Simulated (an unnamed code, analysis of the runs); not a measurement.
# Scatterers in a linear Sb chain, part 5 of 5

Which defect blocks the current most, and in which spin?

unnamed code; DFT PBE, plane waves, PAW; relaxation of a chain's period (the session's first sound run).

So far, transmission at the energy nearest the Fermi level, one spin: step 5 (transmission, 14 atoms, defect HH set into the chain) 0.481; step 8 (the open system, 12 atoms, defect one Sb replaced by Si) 2.66.

## Step 10: Transmission, 12 atoms, defect one atom moved sideways, not relaxed

This step: DFT PBE, plane waves, PAW; transmission of a junction in a chain (unnamed code).

System of this step: linear Sb chain, one atom moved sideways, not relaxed. The cell holds 12 atoms: 12 Sb. Cell: a = 7.500 Å, b = 7.500 Å, c = 32.831 Å, α = 90.0°, β = 90.0°, γ = 90.0°. Regions: held atoms, 8 atoms (8 Sb); free atoms, 4 atoms (4 Sb). Vacuum lies along a and b. The structure's axis is c.

The transmission is computed for this geometry in the same way.

input.yaml

```yaml
crystal:
  lattice:
    - [7.5, 0.0, 0.0]
    - [0.0, 7.5, 0.0]
    - [0.0, 0.0, 32.8310313635]
  atoms:
    - { symbol: Sb, position: [0.5, 0.5, 0.0] }
    - { symbol: Sb, position: [0.5, 0.5, 0.083333333] }
    - { symbol: Sb, position: [0.5, 0.5, 0.166666667] }
    - { symbol: Sb, position: [0.5, 0.5, 0.25] }
    - { symbol: Sb, position: [0.5, 0.5, 0.333333333] }
    - { symbol: Sb, position: [0.5, 0.5, 0.416666667] }
    - { symbol: Sb, position: [0.606666667, 0.5, 0.5] }
    - { symbol: Sb, position: [0.5, 0.5, 0.583333333] }
    - { symbol: Sb, position: [0.5, 0.5, 0.666666667] }
    - { symbol: Sb, position: [0.5, 0.5, 0.75] }
    - { symbol: Sb, position: [0.5, 0.5, 0.833333333] }
    - { symbol: Sb, position: [0.5, 0.5, 0.916666667] }
kpoints:
  mp_grid: { grid: [1, 1, 4] }
scf:
  occupations: { method: fermi_dirac, width: 0.05 }
hamiltonian:
  xc: pbe
output:
  transmission:
    e_range: [-2, 2]
    de: 0.035
    kmesh: [1, 1]
    reduced_basis: true
    leads: [[11, 0]]
  dos: { projected: true, e_range: [-4, 3] }
  write_potential: true
  write_density: true
  volumetric_format: npy
```

The run is started by

```
> dft run input.yaml --threads 4 --pin off --max-ram 8192MiB --backend cpu --events-out ev --progress --plain --runs-dir out
```

Numbers of over 12 decimals in the logs are rounded to 6 here.

What it wrote:

```text
[...]
Crystal: 12 atoms, lattice volume = 1846.746 Å³
Basis set: ecut = 420 eV, 36157 PW (Γ)
Bands: 108, of which v1, the nominal top of the filled ones, is band 90 counted from 1 (89 counted from 0)
Symmetry: 4 space group operations
[...]
k-points: 3 of 4
[...]
SCF iter   1: F=—  HF=-77799.814866 eV  |F-HF|=—  |Δ(HF+E_count)|=         —  Δρ=2.09e-3  dr2=1.71e-1  ethr=1.77e-3  ⟨swp⟩=6.0  Hψ=1207  notcnv=0  defer=3
[...]
SCF iter   7: F=-77799.766351 eV  HF=-77799.766351 eV  |F-HF|=3.44e-8  |Δ(HF+E_count)|=   8.85e-8  Δρ=2.06e-6  dr2=9.39e-8  ethr=5.56e-11  ⟨swp⟩=11.7  Hψ=1489  notcnv=0
SCF 1 converged in 7 iterations: F = -77799.766351 eV  dr2 = 9.39e-8
[...]
transmission: 42 of 252 steps passed
transmission: 84 of 252 steps passed
[...]
transmission: 252 of 252 steps passed
[...]
SCF converged after 7 iterations
Free energy (F): -77799.766351 eV
[...]
Internal energy: -77799.675526 eV  (E = F + TS)
E sigma→0 (E₀):  -77799.720938 eV
Entropy (-TS):   -0.090825 eV (-7.569 meV/atom)
Fermi energy:    -2.005141 eV
[...]
--- Band table (eV) ---
  k-point 0: bands = [... 86 lower, -2.5891, -2.3412, -2.3373, -2.1325, -2.0681, -1.5387, -1.4698, -1.4371, ... 14 higher]
  k-point 1: bands = [... 86 lower, -2.5335, -2.4265, -2.2921, -2.1320, -1.7625, -1.6854, -1.6751, -1.2113, ... 14 higher]
  k-point 2: bands = [... 86 lower, -2.7019, -2.6278, -2.0439, -1.9985, -1.9207, -1.9058, -1.2886, -1.2242, ... 14 higher]
--- Transmission ---
  basis      : 497 plane waves across, 42 finite elements along
  points     : 1, standing for a mesh of 1 x 1
[...]
filled         : 6.8 meV under the level at which it is neutral
    channels       : 3.000000e0 a spin
[...]
junction   : crystal 0 to crystal 0, 0.67 to 30.77 Å
    transmission   : 2.965974e0 a spin
[...]
conductance    : 4.0846e14 S/m² at 300 K (4.0846e14 on every other energy)
[...]
resistance     : 2.8288e-5 Ω µm² beyond half of each lead's own
```

It took 45 s on 4 threads of Arm Neoverse V1, shared host; peak memory 2.4 GiB.

Numbers from this step:

| Item | Value |
| --- | --- |
| energy at zero smearing | -77799.7209 eV |
| transmission at the energy nearest the Fermi level, one spin | 2.966 |
| step of the lead's Hamiltonian | 11.2 meV |
| conductance of the junction | 2.965 G₀ |

Table of transmission, one spin by energy, zero at the Fermi level:

| energy (eV) | transmission, one spin |
| --- | --- |
| -2.000 | 0.857 |
| -1.895 | 0.848 |
| -1.790 | 0.836 |
| -1.685 | 0.815 |
| -1.615 | 1.12 |
| -1.510 | 1.72 |
| -1.405 | 2.02 |
| -1.300 | 2.23 |
| -1.195 | 2.41 |
| -1.090 | 2.53 |
| -0.985 | 2.63 |
| -0.915 | 2.68 |
| -0.810 | 2.75 |
| -0.705 | 2.81 |
| -0.600 | 2.86 |
| -0.495 | 2.90 |
| -0.390 | 2.93 |
| -0.285 | 2.95 |
| -0.215 | 2.96 |
| -0.110 | 2.96 |
| -0.040 | 2.97 |
| -0.005 | 2.97 |
| 0.100 | 2.96 |
| 0.205 | 2.95 |
| 0.310 | 2.91 |
| 0.415 | 2.90 |
| 0.485 | 2.88 |
| 0.590 | 2.85 |
| 0.695 | 2.81 |
| 0.800 | 2.77 |
| 0.905 | 2.73 |
| 1.010 | 2.68 |
| 1.115 | 2.63 |
| 1.185 | 2.59 |
| 1.290 | 2.52 |
| 1.395 | 2.44 |
| 1.500 | 2.35 |
| 1.605 | 2.25 |
| 1.710 | 2.13 |
| 1.815 | 1.98 |
| 1.885 | 1.84 |

The open channels of the lead, one spin by energy, zero at the Fermi level:

| energy (eV) | open channels of the lead, one spin |
| --- | --- |
| -2.000 | 1 |
| -1.895 | 1 |
| -1.790 | 1 |
| -1.685 | 1 |
| -1.615 | 3 |
| -1.510 | 3 |
| -1.405 | 3 |
| -1.300 | 3 |
| -1.195 | 3 |
| -1.090 | 3 |
| -0.985 | 3 |
| -0.915 | 3 |
| -0.810 | 3 |
| -0.705 | 3 |
| -0.600 | 3 |
| -0.495 | 3 |
| -0.390 | 3 |
| -0.285 | 3 |
| -0.215 | 3 |
| -0.110 | 3 |
| -0.005 | 3 |
| 0.100 | 3 |
| 0.205 | 3 |
| 0.310 | 3 |
| 0.415 | 3 |
| 0.485 | 3 |
| 0.590 | 3 |
| 0.695 | 3 |
| 0.800 | 3 |
| 0.905 | 3 |
| 1.010 | 3 |
| 1.115 | 3 |
| 1.185 | 3 |
| 1.290 | 3 |
| 1.395 | 3 |
| 1.500 | 3 |
| 1.605 | 3 |
| 1.710 | 3 |
| 1.815 | 3 |
| 1.885 | 3 |

Projected DOS an atom over height of the atomic layer and energy from the Fermi level. Layers: Sb Sb Sb Sb Sb Sb Sb Sb Sb Sb Sb Sb (hydrogen named only where alone); broadened by a Gaussian of 0.15 eV, since few k-points sample the long cell.

Ten even steps from '_' (0.10 states/eV) to '@' (2.46 states/eV), each cell a mean:
```
--::::--==------==--::::
--::..::----------::..::
::----::::------::::----
::----::----------::----
--::----::--==--::----::
--::----::--==--::----::
--------::--==--::------
----::------++------::--
==--====--==++==--====--
====++====++++++====++==
==++++==**********==++++
%%%%##%%@@%%**%%@@%%##%%
##%%%%%%##==--==##%%%%%%
::::..................::
____________..__________
____________..__________
________________________
________________________
________________________
________________________
________________________
............__..........
```
Columns: height of the atomic layer (Å) from 0 to 30.1; rows upwards: energy from the Fermi level (eV) from -3.98 to 1.47.

The conductance is 2.97 G₀, with 3 channels a spin open in the lead. The lead's Hamiltonian steps by 11.2 meV, which the program lets pass, though it counts in the error estimate.

## Step 11: Conductance and thermopower from T(E), 12 atoms (run 2)

This step: Landauer integrals over the computed T(E), interpolated linearly between its energies (analysis of the runs above).

Numbers from this step:

```
conductance at 300 K, interpolated from T(E) : 2.965 G₀
thermopower at 300 K                         : 0.04434 μV/K
Lorenz number over L0                        : 0.9988
```

T(E) held rigid; rough near sharp steps of T(E). The conductance at 300 K by shift of the leads' level:

shift of the leads' level (eV), conductance at 300 K (G₀) and a bar from the least value:
```
    -1.65       0.96 
    -1.55       1.51 ########
    -1.45       1.89 ##############
    -1.40       2.02 ################
    -1.30       2.23 ###################
    -1.20       2.39 #####################
    -1.10       2.52 #######################
    -1.05       2.57 ########################
    -0.95       2.65 #########################
    -0.85       2.72 ##########################
    -0.75       2.78 ###########################
    -0.65       2.84 ############################
    -0.60       2.86 ############################
    -0.50       2.90 #############################
    -0.40       2.93 #############################
    -0.30       2.95 ##############################
    -0.20       2.96 ##############################
    -0.15       2.96 ##############################
    -0.05       2.97 ##############################
     0.05       2.96 ##############################
     0.15       2.96 ##############################
     0.20       2.95 ##############################
     0.30       2.93 #############################
     0.40       2.90 #############################
     0.50       2.88 #############################
     0.60       2.84 ############################
     0.65       2.83 ############################
     0.75       2.79 ###########################
     0.85       2.75 ###########################
     0.95       2.71 ##########################
     1.05       2.66 #########################
     1.10       2.64 #########################
     1.20       2.58 ########################
     1.30       2.51 #######################
     1.40       2.44 ######################
     1.45       2.39 #####################
     1.55       2.30 ####################
     1.65       2.19 ##################
```

T(E) held rigid; rough near sharp steps of T(E). Thermopower at 300 K against shift of the leads' level:

shift of the leads' level (eV), thermopower at 300 K (μV/K) and a bar from the least value:
```
    -1.65      -28.7 
    -1.55      -24.4 ####
    -1.45      -11.3 ################
    -1.40       -8.7 ##################
    -1.30       -6.1 #####################
    -1.20       -4.4 ######################
    -1.10       -3.1 ########################
    -1.05       -2.7 ########################
    -0.95       -2.1 #########################
    -0.85       -1.8 #########################
    -0.75       -1.5 #########################
    -0.65       -1.3 #########################
    -0.60       -1.1 #########################
    -0.50       -0.8 ##########################
    -0.40       -0.6 ##########################
    -0.30       -0.4 ##########################
    -0.20       -0.2 ##########################
    -0.15       -0.1 ##########################
    -0.05        0.0 ##########################
     0.05        0.1 ###########################
     0.15        0.2 ###########################
     0.20        0.3 ###########################
     0.30        0.8 ###########################
     0.40        0.6 ###########################
     0.50        0.8 ###########################
     0.60        0.9 ###########################
     0.65        0.9 ###########################
     0.75        1.0 ###########################
     0.85        1.1 ###########################
     0.95        1.2 ############################
     1.05        1.4 ############################
     1.10        1.5 ############################
     1.20        1.7 ############################
     1.30        2.1 ############################
     1.40        2.5 #############################
     1.45        2.7 #############################
     1.55        3.2 #############################
     1.65        3.8 ##############################
```

The two levels move by half the bias each and T(E) is held rigid. Table of current from the zero-bias T(E) by bias:

| bias (V) | current from the zero-bias T(E) (μA) |
| --- | --- |
| 0.000 | 0 |
| 0.100 | 23.0 |
| 0.200 | 45.9 |
| 0.300 | 68.9 |
| 0.400 | 91.8 |
| 0.500 | 115 |
| 0.600 | 137 |
| 0.700 | 160 |
| 0.800 | 183 |
| 0.900 | 205 |
| 1.000 | 228 |
| 1.100 | 250 |
| 1.200 | 272 |
| 1.300 | 294 |
| 1.400 | 316 |
| 1.500 | 338 |
| 1.600 | 359 |
| 1.700 | 381 |
| 1.800 | 402 |
| 1.900 | 423 |
| 2.000 | 443 |

The thermopower is 0.0443 μV/K. The Lorenz ratio is 1.00, where the Wiedemann-Franz law gives 1. Moving the level by up to 0.1 eV either way gives -0.081 to 0.17 μV/K.

## Step 12: The same system on other settings

This step: DFT PBE, plane waves, PAW; transmission of a junction in a chain; changed: output.write_density = "write-density", scf.max_iter = 50 (unnamed code).

System of this step: linear Sb chain, HH set into the chain. The cell holds 14 atoms: 12 Sb and 2 H. Cell: a = 7.500 Å, b = 7.500 Å, c = 34.326 Å, α = 90.0°, β = 90.0°, γ = 90.0°. Regions: held atoms, 7 atoms (7 Sb); free atoms, 7 atoms (5 Sb and 2 H). Vacuum lies along a and b. The structure's axis is c.

The input of the transmission run (HH set into the chain) is made doubtful on purpose. The ELF is not written this time.

input.yaml

```yaml
crystal:
  lattice:
    - [7.5, 0.0, 0.0]
    - [0.0, 7.5, 0.0]
    - [0.0, 0.0, 34.3256313635]
  atoms:
    - { symbol: Sb, position: [0.5, 0.5, 0.0] }
    - { symbol: Sb, position: [0.5, 0.5, 0.079704849] }
    - { symbol: Sb, position: [0.5, 0.5, 0.159409699] }
    - { symbol: Sb, position: [0.5, 0.5, 0.239114548] }
    - { symbol: Sb, position: [0.5, 0.5, 0.3154850436] }
    - { symbol: Sb, position: [0.5, 0.5, 0.3926945088] }
    - { symbol: Sb, position: [0.5, 0.5, 0.4657789466] }
    - { symbol: Sb, position: [0.5, 0.5, 0.6113554158] }
    - { symbol: Sb, position: [0.5, 0.5, 0.6844873721] }
    - { symbol: Sb, position: [0.5, 0.5, 0.760885452] }
    - { symbol: Sb, position: [0.5, 0.5, 0.840590301] }
    - { symbol: Sb, position: [0.5, 0.5, 0.920295151] }
    - { symbol: H, position: [0.5, 0.5, 0.5273694671] }
    - { symbol: H, position: [0.5, 0.5, 0.549931777] }
kpoints:
  mp_grid: { grid: [1, 1, 4] }
scf:
  occupations: { method: fermi_dirac, width: 0.05 }
  max_iter: 50
hamiltonian:
  xc: pbe
output:
  transmission:
    e_range: [-2, 2]
    de: 0.035
    kmesh: [1, 1]
    reduced_basis: true
    leads: [[11, 0]]
  dos: { projected: true, e_range: [-4, 3] }
  write_potential: true
  write-density: true
  volumetric_format: npy
```

What it wrote:

```text
Error: YAML parse error: error: line 37 column 3: unknown field `write-density`, expected one of write_density, write_potential, write_potential_components, volumetric_format, write_bands, fatbands, populations, hubbard, elf, band_densities, bader, dos, optics, efg, charged_corrections, wannier, polarization, topological_invariants, transmission, current_voltage, crpa, pair_interaction, rpa_energy, embedding, core_le [...]
  --> <input>:37:3
   |
35 |   dos: { projected: true, e_range: [-4, 3] }
36 |   write_potential: true
37 |   write-density: true
   |   ^ unknown field `write-density`, expected one of write_density, write_potential, write_potential_components, volumetric_format, write_bands, fatbands, populations, hubbard, elf, band_densities, bader, dos, optics, efg, charged_corrections, wannier, polarization, topological_invariants, transmission, current_voltage, crpa, pair_interaction, rpa_energy, embedding, core_levels, xc_energy_on_converged_density, boltztrap, local_orbitals, orbitals, eigenstates, states_by_energy, atomic_orbital_hamiltonian, active_space, given_orbital_levels, support_matrices, forces, stress, cutoff_correction, eigenvalues, band_residual_tolerance, publish_guard_bands
38 |   volumetric_format: npy
   |
```

Elapsed: 0.02 s, on 4 threads; peak memory 0.022 GiB.

The program refused the input before any cycle.

The program's message: “Error: YAML parse error: error: line 37 column 3: unknown field `write-density`, expected one of write_density, write_potential, write_potential_components, volumetric_format, write_bands, fatbands, p …”

A key was misspelt on purpose.

## Step 13: Results

```yaml
conductance_of_the_perfect_wire: 3.00 G₀
conductance_hh_set_into_the_chain: 0.481 G₀
thermopower_hh_set_into_the_chain: -0.243 μV/K
conductance_one_sb_replaced_by_si: 2.66 G₀
thermopower_one_sb_replaced_by_si: 2.30 μV/K
conductance_one_atom_moved_sideways_not_relaxed: 2.97 G₀
thermopower_one_atom_moved_sideways_not_relaxed: 0.0443 μV/K
```

What this shows: The lowest conductance comes with HH set into the chain (0.481 G₀) and the highest with one atom moved sideways, not relaxed (2.97 G₀). With HH set into the chain, 16 % of the conductance of that run's own lead (3.00 G₀) is left, so it blocks most of the current. With one Sb replaced by Si, 89 % of the conductance of that run's own lead (3.00 G₀) is left, so it scatters little at the Fermi level. With one atom moved sideways, not relaxed, 99 % of the conductance of that run's own lead (3.00 G₀) is left, so it scatters little at the Fermi level. Transport is coherent and elastic here: the atoms are frozen, so scattering by vibrations plays no part. The free region is short: held atoms still bear up to 1.3 eV/Å after a relaxation, and in that cell it isn't centred on the defect. Spin-orbit coupling is left out, which matters for the bands of heavy atoms. In 2 runs the program finds the step of the lead's Hamiltonian too large, so longer leads may change the transmission. A cell with an odd number of electrons ran without spin; a level of the scatterer near the Fermi level could split if spin were allowed. The lead's cell of one atom keeps the chain straight and evenly spaced; a zigzag or dimerised form may lie lower.

[Logs are printed without paths, hosts, clocks, repeated set-up lines and the standing remarks that a program may print on its own settings, such as how far it seeks lower states.]

[Hosts, paths, dates, database ids (printed as entryN), source tags and the programs' standing remarks are cut or masked in the printed files.]
